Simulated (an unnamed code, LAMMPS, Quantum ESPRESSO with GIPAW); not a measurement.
# Si13B4O32: from melt to NMR spectrum, part 3 of 4

LAMMPS, the unnamed code and Quantum ESPRESSO with GIPAW; PBE.

So far. Step 3 (Electric field gradients): The largest coupling is 7.3 MHz, on O48 (bridging B-O-Si).

**5. Shieldings**

Level of this step: DFT, PBE, plane-wave PAW (pslibrary 1.0.0 recipes), scalar-relativistic, GIPAW shieldings (Quantum ESPRESSO with GIPAW).

Linear response to a magnetic field of long wavelength gives the induced current, and from it the shielding tensor of every atom at once.

Input file nmr.in:

```
&inputgipaw
  job = 'nmr'
  prefix = 'x'
  tmp_dir = './tmp/'
  restart_mode = 'from_scratch'
  verbosity = 'low'
  q_gipaw = 0.01
  spline_ps = .true.
  conv_threshold = 1.0d-12
  use_nmr_macroscopic_shape = .false.
  pawproj(1) = .true.
  pawproj(2) = .true.
  pawproj(3) = .true.
/
```

Run with:

```console
mpirun -np 4 gipaw.x -in nmr.in > nmr.out
```

Output:

```text
[banner, memory and clock lines left out]
[a note of our patched build left out]

     Parallelizing q-star over 1 images

     IMPORTANT: XC functional enforced from input :
     Exchange-correlation= PBE
                           (   1   4   3   4   0   0   0)
     Any further DFT definition will be discarded
     Please, verify this is what you really want

     Check: negative core charge=   -0.000003

     negative rho (up, down):  1.302E-04 0.000E+00
[...]
alpha_pv=     38.7047 eV

     spline_ps is .false., expect some extrapolation errors

     q-space interpolation up to    60.00 Rydberg

     GIPAW job: nmr
     NMR macroscopic correction: no
[...]
Computing the magnetic susceptibility     isolve=0    ethr=  0.1000E-11
     Starting from scratch
     k-point #    1 of     1      pool #  1

     End of magnetic susceptibility calculation

     f-sum rule (1st term):
          -240.7763          0.0408          0.0748
             0.0386       -240.7489          0.0686
             0.0725          0.0707       -240.7820

     f-sum rule (2nd term):
            -5.4654         -0.0047         -0.0039
            -0.0047         -5.4649          0.0029
            -0.0036          0.0027         -5.4607

     f-sum rule (should be  -246.2494):
          -246.2417          0.0361          0.0709
             0.0339       -246.2138          0.0714
             0.0689          0.0734       -246.2427

[... susceptibilities left out ...]
     Contributions to the NMR chemical shifts: -------------------------------

     Macroscopic shape contribution in ppm:                    0.00
             0.0000          0.0000          0.0000
             0.0000          0.0000          0.0000
             0.0000          0.0000          0.0000

     Core contribution in ppm:

     Atom  1  Si  pos: (  0.034338  0.686738  0.813132)  core sigma:         837.79
     Atom  2  Si  pos: (  0.932209  0.396480  0.437543)  core sigma:         837.79
     Atom  3  Si  pos: (  0.498380  0.584855  0.671695)  core sigma:         837.79
     Atom  4  Si  pos: (  0.597830  0.350961  0.452694)  core sigma:         837.79
     Atom  5  Si  pos: (  0.255308  0.460056  0.871141)  core sigma:         837.79
[...]
Atom 13  Si  pos: (  0.465122  0.042276  0.865684)  core sigma:         837.79
     Atom 14  B   pos: (  0.613328  0.066200  0.590256)  core sigma:         165.26
     Atom 15  B   pos: (  0.723747  0.652171  0.856770)  core sigma:         165.26
     Atom 16  B   pos: (  0.968732  0.159712  0.267035)  core sigma:         165.26
     Atom 17  B   pos: (  0.295335  0.096922  0.432247)  core sigma:         165.26
     Atom 18  O   pos: (  0.551481  0.932332  0.097696)  core sigma:         271.07
     Atom 19  O   pos: (  0.988643  0.301128  0.301449)  core sigma:         271.07
     Atom 20  O   pos: (  0.108230  0.571153  0.035125)  core sigma:         271.07
     Atom 21  O   pos: (  0.297164 -0.003329  0.863583)  core sigma:         271.07
     Atom 22  O   pos: (  0.507082  0.456482  0.555654)  core sigma:         271.07
[...]
Atom 49  O   pos: (  0.238083  0.198760  0.519947)  core sigma:         271.07

     Bare contribution in ppm:

     Atom  1  Si  pos: (  0.034338  0.686738  0.813132)  bare sigma:         -25.09
[...]
Atom  2  Si  pos: (  0.932209  0.396480  0.437543)  bare sigma:         -25.70
[...]
Atom  3  Si  pos: (  0.498380  0.584855  0.671695)  bare sigma:         -25.56
[...]
Atom  4  Si  pos: (  0.597830  0.350961  0.452694)  bare sigma:         -25.10
[...]
Atom  5  Si  pos: (  0.255308  0.460056  0.871141)  bare sigma:         -25.28
[...]
Atom 13  Si  pos: (  0.465122  0.042276  0.865684)  bare sigma:         -25.05
[...]
Atom 25  O   pos: (  0.279826  0.384506  0.152537)  Total sigma:         207.40
[...]
O      25    anisotropy:     70.43    eta:    0.3292
[...]
Atom 26  O   pos: (  0.759756  0.408583  0.437898)  Total sigma:         218.37
[...]
O      26    anisotropy:     92.95    eta:    0.0607
[...]
Atom 27  O   pos: (  0.660790  0.614048  0.730150)  Total sigma:         180.86
[...]
O      27    anisotropy:   -104.16    eta:    0.0530
[...]
Atom 28  O   pos: (  0.532343  0.038388  0.707505)  Total sigma:         192.95
[...]
O      28    anisotropy:   -108.44    eta:    0.3498
[...]
Atom 29  O   pos: (  0.740592  0.850218  0.287259)  Total sigma:         215.18
[...]
O      29    anisotropy:     83.08    eta:    0.0534
[...]
Atom 30  O   pos: (  0.217779  0.709112  0.410997)  Total sigma:         209.34
[...]
O      30    anisotropy:     72.74    eta:    0.0576
[...]
Atom 31  O   pos: (  0.052365  0.844465 -0.006456)  Total sigma:         223.02
[...]
O      31    anisotropy:     96.50    eta:    0.1026
[...]
Atom 32  O   pos: (  0.621600  0.662758  0.108142)  Total sigma:         181.36
[...]
O      32    anisotropy:   -103.98    eta:    0.7754
[...]
Atom 33  O   pos: (  0.960059  0.836974  0.461788)  Total sigma:         220.37
[...]
O      33    anisotropy:     95.16    eta:    0.0438
[...]
Atom 34  O   pos: (  0.995978  0.556507  0.420214)  Total sigma:         220.79
[...]
O      34    anisotropy:     78.56    eta:    0.0989
[...]
Atom 35  O   pos: (  0.072070  0.661240  0.645897)  Total sigma:         210.07
[...]
O      35    anisotropy:     92.47    eta:    0.0125
[...]
Atom 36  O   pos: (  0.466311  0.199769  0.059151)  Total sigma:         201.96
[...]
O      36    anisotropy:     69.56    eta:    0.1465
[...]
Atom 37  O   pos: (  0.326911  0.960745  0.481551)  Total sigma:         183.61
[...]
O      37    anisotropy:   -102.72    eta:    0.2455
[...]
Atom 38  O   pos: (  0.867015  0.675620  0.864258)  Total sigma:         192.40
[...]
O      38    anisotropy:   -111.88    eta:    0.1478
[...]
Atom 39  O   pos: (  0.523778  0.350688  0.295569)  Total sigma:         214.57
[...]
O      39    anisotropy:     73.01    eta:    0.1239
[...]
Atom 40  O   pos: (  0.197238  0.340206  0.759396)  Total sigma:         214.24
[...]
O      40    anisotropy:     89.08    eta:    0.1006
[...]
Atom 41  O   pos: (  0.392652  0.540205  0.801165)  Total sigma:         211.11
[...]
O      41    anisotropy:     87.15    eta:    0.0723
[...]
Atom 42  O   pos: (  0.470262  0.770552  0.317372)  Total sigma:         217.27
[...]
O      42    anisotropy:     92.39    eta:    0.1039
[...]
Atom 43  O   pos: (  0.725612  0.965887  0.547307)  Total sigma:         181.00
[...]
O      43    anisotropy:   -101.96    eta:    0.1635
[...]
Atom 44  O   pos: (  0.436712  0.728986  0.595574)  Total sigma:         207.52
[...]
O      44    anisotropy:     81.46    eta:    0.1043
[...]
Atom 45  O   pos: (  0.984423  0.327271  0.589252)  Total sigma:         211.94
[...]
O      45    anisotropy:     79.77    eta:    0.1733
[...]
Atom 46  O   pos: (  0.871133  0.083230  0.345112)  Total sigma:         184.01
[...]
O      46    anisotropy:   -106.74    eta:    0.2147
[...]
Atom 47  O   pos: (  0.594432  0.189876  0.515256)  Total sigma:         187.68
[...]
O      47    anisotropy:   -102.81    eta:    0.1893
[...]
Atom 48  O   pos: (  0.048210  0.082647  0.138823)  Total sigma:         191.00
[...]
O      48    anisotropy:   -105.12    eta:    0.2898
[...]
Atom 49  O   pos: (  0.238083  0.198760  0.519947)  Total sigma:         179.47
[...]
O      49    anisotropy:   -101.17    eta:    0.3197
[...]
```

This build of gipaw.x prints that it isn't audited and that its numbers are no references by themselves.

The f-sum rule, a check on cutoff and mesh, is missed by at most 0.036 electrons on its diagonal, or 7.3e-4 an atom. Its off-diagonal terms don't vanish on a single k-point.

(Continued in part 4 of 4.)

[Banner, clock, file and message-heading lines were taken out of the pw.x and gipaw.x logs.]

[Logs are printed without paths, hosts, clocks, repeated set-up lines and the standing remarks that a program may print on its own settings, such as how far it seeks lower states.]

[Hosts, paths, dates, database ids (printed as entryN), source tags and the programs' standing remarks are cut or masked in the printed files.]

[Where a shifted k mesh is named, it is that of the shielding runs; field gradients and relaxations by the unnamed code can have run on the unshifted mesh.]

[This study's Quantum ESPRESSO runs used a patched development version (8.0dev).]
